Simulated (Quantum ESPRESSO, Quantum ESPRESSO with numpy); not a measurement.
# KMgBr3 (invented, perovskite type): polar coupling, polarons and model mobilities

Aim: how strongly do carriers in KMgBr3 (invented, perovskite type) couple to the lattice, and what mobility can be expected? The cell was relaxed beforehand at this level; its volume lies 0.3 % under that of the starting entry.

Program: Quantum ESPRESSO 7.5. Level of theory: DFT PBE, scalar-relativistic, plane waves, GBRV ultrasoft pseudopotentials. Results are calculated unless marked as measured.

Report form: the programs' logs are mostly left out.

**1. Starting point**

The structure is cubic, space group Pm-3m (No. 221). Conventional cell: a = 5.354 Å, b = 5.354 Å, c = 5.354 Å, α = 90.00°, β = 90.00°, γ = 90.00°. K has 12 Br at 3.79 Å nearest. Mg has 6 Br at 2.68 Å nearest. Br has 2 Mg at 2.68 Å and 4 K at 3.79 Å nearest. Farther neighbours and most contacts between anions are not listed.

As a file:

```cif
data_structure
_symmetry_space_group_name_H-M 'Pm-3m'
_symmetry_Int_Tables_number 221
_cell_length_a 5.3543
_cell_length_b 5.3543
_cell_length_c 5.3543
_cell_angle_alpha 90.000
_cell_angle_beta 90.000
_cell_angle_gamma 90.000
_cell_volume 153.50
loop_
_atom_site_label
_atom_site_type_symbol
_atom_site_symmetry_multiplicity
_atom_site_Wyckoff_symbol
_atom_site_fract_x
_atom_site_fract_y
_atom_site_fract_z
_atom_site_occupancy
K1 K 1 a 0.00000 0.00000 0.00000 1
Mg1 Mg 1 b 0.50000 0.50000 0.50000 1
Br1 Br 3 c 0.50000 0.50000 0.00000 1
```

**2. Ground state**

The self-consistent density of the unstrained cell, on which its band runs build.

Input file scf.in:

```
&CONTROL
  calculation = 'scf'
  prefix      = 'x'
  outdir      = './tmp'
  pseudo_dir  = './pseudo'
  tprnfor     = .true.
  tstress     = .true.
/
&SYSTEM
  ibrav       = 0
  nat         = 5
  ntyp        = 3
  ecutwfc     = 45.0
  ecutrho     = 270.0
  occupations = 'fixed'
  nbnd        = 22
/
&ELECTRONS
  conv_thr         = 1.0d-12
  mixing_beta      = 0.7
  electron_maxstep = 100
/
ATOMIC_SPECIES
 K      39.0983  K.upf
 Mg     24.3050  Mg.upf
 Br     79.9040  Br.upf
CELL_PARAMETERS angstrom
     5.354254915    0.000000000    0.000000000
     0.000000000    5.354254915    0.000000000
     0.000000000    0.000000000    5.354254915
ATOMIC_POSITIONS crystal
 K      0.000000000   0.000000000   0.000000000
 Mg     0.500000000   0.500000000   0.500000000
 Br     0.500000000   0.500000000   0.000000000
 Br     0.500000000   0.000000000   0.500000000
 Br     0.000000000   0.500000000   0.500000000
K_POINTS automatic
 4 4 4 0 0 0
```

Launch:

```bash
> OMP_NUM_THREADS=1 mpirun -n 4 pw.x -nk 4 -in scf.in > scf.out
```

Wall time 25 s (4 MPI ranks of Intel Xeon Platinum 8488C (Sapphire Rapids), shared host); peak memory 0.16 GiB.

A gap read on the k-mesh alone can miss the band edges.

This step gave:

| Quantity | Value |
| --- | --- |
| free energy | -4400.4481 eV |
| energy per atom | -880.0896 eV |
| volume per atom | 30.70 Å³ |
| pressure | -0.002 GPa |
| gap on the ground-state mesh | 2.665 eV |

At this level the gap is 2.66 eV on the k-mesh of the self-consistent run, which can miss the band edges.

**3. Curvature at the band edges**

Central differences along 13 directions give the curvature at each extremum. Two step lengths are used, which the caption names.

Input file bands.in:

```
&CONTROL
  verbosity = 'high'
  calculation = 'bands'
  prefix      = 'x'
  outdir      = './tmp'
  pseudo_dir  = './pseudo'
/
&SYSTEM
  nbnd = 31
  ibrav       = 0
  nat         = 5
  ntyp        = 3
  ecutwfc     = 45.0
  ecutrho     = 270.0
  occupations = 'fixed'
/
&ELECTRONS
  diago_full_acc = .true.
  diago_thr_init = 1.0d-9
  conv_thr         = 1.0d-12
  mixing_beta      = 0.7
  electron_maxstep = 100
/
ATOMIC_SPECIES
 K      39.0983  K.upf
 Mg     24.3050  Mg.upf
 Br     79.9040  Br.upf
CELL_PARAMETERS angstrom
     5.354254915    0.000000000    0.000000000
     0.000000000    5.354254915    0.000000000
     0.000000000    0.000000000    5.354254915
ATOMIC_POSITIONS crystal
 K      0.000000000   0.000000000   0.000000000
 Mg     0.500000000   0.500000000   0.500000000
 Br     0.500000000   0.500000000   0.000000000
 Br     0.500000000   0.000000000   0.500000000
 Br     0.000000000   0.500000000   0.500000000
K_POINTS crystal
 159
   0.000000000  0.000000000  0.000000000 1
   0.006817249  0.000000000  0.000000000 1
   0.000000000  0.006817249  0.000000000 1
   0.000000000  0.000000000  0.006817249 1
   0.004820523  0.004820523  0.000000000 1
   0.004820523 -0.004820523  0.000000000 1
   0.004820523  0.000000000  0.004820523 1
   0.004820523  0.000000000 -0.004820523 1
      [... 151 more points cut here ...]
```

Launch:

```bash
> OMP_NUM_THREADS=1 mpirun -n 4 pw.x -nk 4 -in bands.in > bands.out
```

The job ended after 3 min (4 MPI ranks; peak memory 0.13 GiB).

Numbers from this step:

```
gap                             : 2.665 eV
least direct gap at the extrema : 3.137 eV
```

Principal masses from central differences at 0.008 and 0.03 1/Å; none where several bands meet, where no mass tensor could be fitted or where the gap at the point is too small for a parabola; 0.04 and 0.08 1/Å away from Γ, extrapolated to zero step, since the plane-wave count jumps with k. Band extrema:

| band | point | k1 | k2 | k3 | valleys in the zone | degeneracy | E - E_VBM (eV) | direct gap there (eV) | m1 (m_e) | m2 (m_e) | m3 (m_e) | DOS mass of one valley (m_e) | conductivity mass (m_e) | non-parabolicity (1/eV) |
| --- | --- | --- | --- | --- | --- | --- | --- | --- | --- | --- | --- | --- | --- | --- |
| conduction | Γ | 0 | 0 | 0 | 1 | 1 | 2.665 | 3.137 | 0.27 | 0.27 | 0.27 | 0.27 | 0.27 | - |
| valence | R | -0.5 | -0.5 | -0.5 | 1 | 3 | 0 | 5.343 | - | - | - | - | - | - |
| valence | Γ | 0 | 0 | 0 | 1 | 3 | -0.4725 | 3.137 | - | - | - | - | - | - |

The refined gap is 2.665 eV, within a few meV of the value on the ground-state mesh. The valence top is threefold here, which spin–orbit coupling would split.

**4. Deformation potentials**

Levels of different cells share no zero. Differences between bands need none; single edges are taken against the potential at the nuclei and a deep semicore band.

This step: DFT PBE, scalar-relativistic, plane waves, GBRV ultrasoft pseudopotentials (Quantum ESPRESSO with numpy post-processing).

Numbers from this step:

```
bulk modulus                            : 25.6 GPa
conduction volume potential             : -1.218 eV, from the deepest semicore band
valence volume potential                : 2.505 eV, from the deepest semicore band
C11                                     : 45.9 GPa
C12                                     : 15.4 GPa
C44                                     : 13.4 GPa
effective acoustic potentials           : 1.22 eV, electrons, as the scattering model takes them: the volume part, with a shear part where a uniaxial potential or b and d were obtained; below cubic symmetry the r.m.s. over the strain directions that were run, each counted once
volume deformation potential of the gap : -3.723 eV, dE_gap/dlnV
pressure coefficient of the gap         : 145.3 meV/GPa
```

Central differences at +-0.01; hydro per unit volume strain; trig: xy = yz = xz; mean over a degenerate set; potential at the nuclei: smooth potential under a Gaussian of 0.2 Å, mean over atoms; neither reference gives absolute potentials. Deformation, by row:

```csv
strain,band,point,kx (Å⁻¹),ky (Å⁻¹),kz (Å⁻¹),"dE/d(strain), from the electrostatic potential at the nuclei (eV)",the same from the deepest semicore band (eV),lowest branch less the mean (eV),highest branch less the mean (eV)
hydro,conduction,Γ,0,0,0,-3.657,-1.218,-,-
hydro,valence,R,-0.587,-0.587,-0.587,0.066,2.505,0,0
zz,conduction,Γ,0,0,0,-3.661,-1.221,-,-
zz,valence,R,-0.587,-0.587,-0.587,0.068,2.509,-0.74,1.479
trig,conduction,Γ,0,0,0,0.005,0.006,-,-
trig,valence,R,-0.587,-0.587,-0.587,-0.003,-0.002,-1.143,0.572
```

One per cent more volume, by uniform scaling, moves the gap of 2.66 eV by -37 meV.

**5. Linear response at Γ**

Polar scattering is set by the two dielectric constants and the longitudinal optical modes, which linear response at the zone centre gives.

This step: DFT PBE, scalar-relativistic, plane waves, GBRV ultrasoft pseudopotentials (Quantum ESPRESSO 7.5).

Input file ph.in:

```
phonons
&INPUTPH
  prefix = 'x'
  outdir = './tmp'
  fildyn = 'g.dyn'
  tr2_ph = 1.0d-16
  epsil  = .true.
/
0.000000000 0.000000000 0.000000000
```

scf.in is that of step 2.

Launch:

```bash
> OMP_NUM_THREADS=1 mpirun -n 4 ph.x -nk 4 -in ph.in > ph.out
```

It took 14 min on 4 MPI ranks; peak memory 0.18 GiB; 54 min of CPU time.

ε∞:

```
3.18 0.00 0.00
0.00 3.18 0.00
0.00 0.00 3.18
```

Born charge (rows field, columns displacement), before the sum rule (e), principal values of the symmetric part by kind of site:

```csv
atom,atoms with these values,low,middle,high,mean
K1,1,1.31,1.31,1.31,1.31
Mg2,1,2.46,2.46,2.46,2.46
Br3,3,-2.12,-0.83,-0.83,-1.26
```

In full for Br3:

```
-0.83  0.00  0.00
 0.00 -0.83  0.00
 0.00  0.00 -2.12
```

Normalised displacements of the dynamical-matrix file; no sum rule. Modes at Γ, with each element's share of the kinetic energy (negative means imaginary):

```
mode  frequency (cm⁻¹)          symmetry  K %  Mg %  Br %
   1              -6.6  T_1u G_15 G_4- I   11     8    81
   2              -6.6  T_1u G_15 G_4- I   11     8    81
   3              -6.6  T_1u G_15 G_4- I   11     8    81
   4              30.0  T_1u G_15 G_4- I   87     0    13
   5              30.0  T_1u G_15 G_4- I   87     0    13
   6              30.0  T_1u G_15 G_4- I   87     0    13
   7              43.7    T_2u G_25 G_5-    0     0   100
   8              43.7    T_2u G_25 G_5-    0     0   100
   9              43.7    T_2u G_25 G_5-    0     0   100
  10              83.3  T_1u G_15 G_4- I    2    34    64
  11              83.3  T_1u G_15 G_4- I    2    34    64
  12              83.3  T_1u G_15 G_4- I    2    34    64
  13             187.5  T_1u G_15 G_4- I    0    57    43
  14             187.5  T_1u G_15 G_4- I    0    57    43
  15             187.5  T_1u G_15 G_4- I    0    57    43
```

Displacements in mode 6 (30.0 cm⁻¹), the largest set to 1:
```
K1   0.85  1.00  0.00
Mg2  0.00 -0.01  0.00
Br3 -0.15 -0.18  0.00
Br4 -0.15 -0.08  0.00
Br5 -0.07 -0.18  0.00
```

Displacements in mode 15 (187.5 cm⁻¹), the largest set to 1:
```
K1   0.00  0.00 -0.01
Mg2  0.00  0.00  1.00
Br3  0.00  0.00 -0.46
Br4  0.00  0.00  0.08
Br5  0.00  0.00  0.08
```

The ε∞ is isotropic, 3.18. Mean Born charge (rows field, columns displacement), before the sum rule: K1 1.31, Mg2 2.46, Br3 -1.26 e.

**6. Modes, infrared intensities and the static constant**

The dynamical matrix is diagonalised with the sum rule, and the modes' dipoles give the ionic part of the static constant.

Input file dynmat.in:

```
&INPUT
  fildyn = 'g.dyn'
  asr    = 'simple'
  fileig = 'dynmat.eig'
  lperm  = .true.
/
```

Launch:

```bash
> dynmat.x -in dynmat.in > dynmat.out
```

Elapsed: 0.76 s, on 1 thread; peak memory 0.14 GiB.

Unit eigenvectors of the mass-weighted matrix after the sum rule; no LO-TO term. Modes at Γ, with each element's share of the kinetic energy:

```csv
mode,frequency (cm⁻¹),symmetry,K %,Mg %,Br %
1,0.0,T_1u G_15 G_4- I,13,8,79
2,0.0,T_1u G_15 G_4- I,13,8,79
3,0.0,T_1u G_15 G_4- I,13,8,79
4,29.1,T_1u G_15 G_4- I,85,0,15
5,29.1,T_1u G_15 G_4- I,85,0,15
6,29.1,T_1u G_15 G_4- I,85,0,15
7,44.1,T_2u G_25 G_5-,0,0,100
8,44.1,T_2u G_25 G_5-,0,0,100
9,44.1,T_2u G_25 G_5-,0,0,100
10,84.2,T_1u G_15 G_4- I,2,34,64
11,84.2,T_1u G_15 G_4- I,2,34,64
12,84.2,T_1u G_15 G_4- I,2,34,64
13,188.1,T_1u G_15 G_4- I,0,58,42
14,188.1,T_1u G_15 G_4- I,0,58,42
15,188.1,T_1u G_15 G_4- I,0,58,42
```

Each mode apart, no LO-TO term. Infrared lines, with heights relative to the strongest:

```
position (cm⁻¹)  lines merged             label  IR intensity, relative
             29             3  T_1u G_15 G_4- I                      27
             44             3    T_2u G_25 G_5-                     0.0
             84             3  T_1u G_15 G_4- I                      16
            188             3  T_1u G_15 G_4- I                     100
```

ε₀ (ions relaxed, fixed cell):

```
33.52  0.00  0.00
 0.00 33.52  0.00
 0.00  0.00 33.52
```

The highest mode in this list at Γ, 188.1 cm⁻¹, has its largest share on Mg (58 % of the kinetic energy). The strongest infrared line lies at 188 cm⁻¹ (T_1u G_15 G_4- I), followed by 29 (T_1u G_15 G_4- I) and 84 (T_1u G_15 G_4- I).

**7. Zone-centre modes with the field of longitudinal waves**

Input file dynmat.in:

```
&INPUT
  fildyn = 'g.dyn'
  asr    = 'simple'
  fileig = 'dynmat.eig'
  q(1)   = 1.0
  q(2)   = 0.0
  q(3)   = 0.0
/
```

Launch:

```bash
> dynmat.x -in dynmat.in > dynmat.out
```

Run time: 0.77 s. Hardware: 1 thread; peak memory 0.14 GiB.

**8. Models fed with these numbers**

The masses and dielectric data now enter closed formulas: Feynman's polaron for polar coupling.

This step: DFT PBE, scalar-relativistic, plane waves, GBRV ultrasoft pseudopotentials (Quantum ESPRESSO with numpy post-processing).

This step gave:

```
electron hydrogenic level : 3.27 meV, effective-mass donor or acceptor, conductivity mass and static constant
electron bohr radius      : 65.7 Å
hole hydrogenic level     : 18.7 meV, effective-mass donor or acceptor, conductivity mass and static constant
hole bohr radius          : 11.5 Å
Wannier exciton binding   : 310, 2.78 meV, with eps_inf and with eps_static
```

Isotropic Froehlich model, one effective LO mode; binding, v, w, mass and radius near 0 K, while the mobility takes v and w at 300 K. Polarons, by row:

| carrier | Froehlich alpha | alpha hw (meV) | Feynman binding energy (meV) | v | w | model mass v²/w² (band masses) | radius (Å) | Hellwarth mobility at 300 K (cm²/Vs) |
| --- | --- | --- | --- | --- | --- | --- | --- | --- |
| electron | 3.45 | 86.4 | 91.5 | 3.48 | 2.42 | 2.07 | 30.6 | 20.7 |
| hole | 11.3 | 284 | 417 | 16.6 | 1.14 | 210 | 3.08 | 0.131 |

Polar modes alone. Electron mobility, Hellwarth polaron against temperature:

```
temperature (K)  electron mobility, Hellwarth polaron (cm²/Vs)
            100                                           78.2
            150                                           38.4
            200                                           27.8
            300                                           20.7
            400                                           17.9
            500                                           16.3
            700                                           14.3
```

Polar modes alone. Table of hole mobility, Hellwarth polaron by temperature:

```
temperature (K)  hole mobility, Hellwarth polaron (cm²/Vs)
            100                                       3.05
            150                                      0.622
            200                                      0.257
            300                                      0.131
            400                                       0.12
            500                                       0.13
            700                                      0.159
```

Formulas: α = (e²/4πε₀ħ)(1/ε∞ − 1/ε₀)√(m/2ħω) with the density-of-states mass of one valley; Feynman's variational v and w at temperature (Ōsaka), with Hellwarth's mobility on the conductivity mass; acoustic rate ∝ D² kT g(E)/C; Brooks–Herring impurities; elastic rates added at each energy, and the polar term solved with its in-scattering on Rode's ladder of energies E ± ħω; hydrogenic level 13.6 eV · m/ε₀² on the conductivity mass.

The models took:

| Quantity | Value |
| --- | --- |
| masses from | DFT PBE, scalar-relativistic, plane waves, GBRV ultrasoft pseudopotentials  |
| coupling from | DFT PBE, scalar-relativistic, plane waves, GBRV ultrasoft pseudopotentials  |
| ε∞ | 3.179  |
| ε static | 33.52  |
| LO energy | 25.06 meV, effective (Hellwarth-Biaggio B) |
| longitudinal modulus | 44.4 GPa |
| potential reference | deepest semicore band  |
| electron DOS mass | 0.27 m_e, one valley and band |
| electron conductivity mass | 0.27 m_e |
| electron valleys or bands | 1  |
| hole DOS mass | 2.92 m_e, one valley and band |
| hole conductivity mass | 1.55 m_e |
| hole valleys or bands | 3  |

**9. Outcome**

```
electron polaron          : α = 3.45, binding 91.5 meV, Hellwarth mobility (polar modes) 20.7 cm²/Vs at 300 K
hole polaron              : α = 11.3, binding 417 meV, Hellwarth mobility (polar modes) 0.131 cm²/Vs at 300 K
electron hydrogenic level : 3.27 meV, effective-mass donor or acceptor, conductivity mass and static constant
electron bohr radius      : 65.7 Å
hole hydrogenic level     : 18.7 meV, effective-mass donor or acceptor, conductivity mass and static constant
hole bohr radius          : 11.5 Å
Wannier exciton binding   : 310, 2.78 meV, with eps_inf and with eps_static
```

What this shows: The electron couples with intermediate strength. The hole couples strongly (α over 6): the continuum model fails near the lattice spacing, and a small polaron is likely. No relaxation-time mobility is given for the electron: its polar coupling is too strong for a scattering picture. No relaxation-time mobility is given for the hole: its polar coupling is too strong for a scattering picture. The continuum model cannot tell whether a carrier traps itself on a few atoms, as holes do in many halides and oxides. The polaron radius of the hole lies under the size of the cell, where the continuum picture fails. These are closed-form models on parabolic, isotropic bands, good for trends. They leave out intervalley, optical deformation and piezoelectric scattering, so where polar coupling is weak the mobilities can be several times too high, for holes up to ten times. Semilocal functionals usually give gaps that are too small, and light masses that are too light along with them. Spin–orbit coupling is left out, which can shift and split bands of the heavier elements. The structure was built on a prototype and is not known to exist; its stability against other structures was not tested.

[Launcher and loader lines and one remark on files are left out of these logs.]

[Logs are printed without paths, hosts, clocks, repeated set-up lines and the standing remarks that a program may print on its own settings, such as how far it seeks lower states.]

[Hosts, paths, dates, database ids (printed as entryN), source tags and the programs' standing remarks are cut or masked in the printed files.]
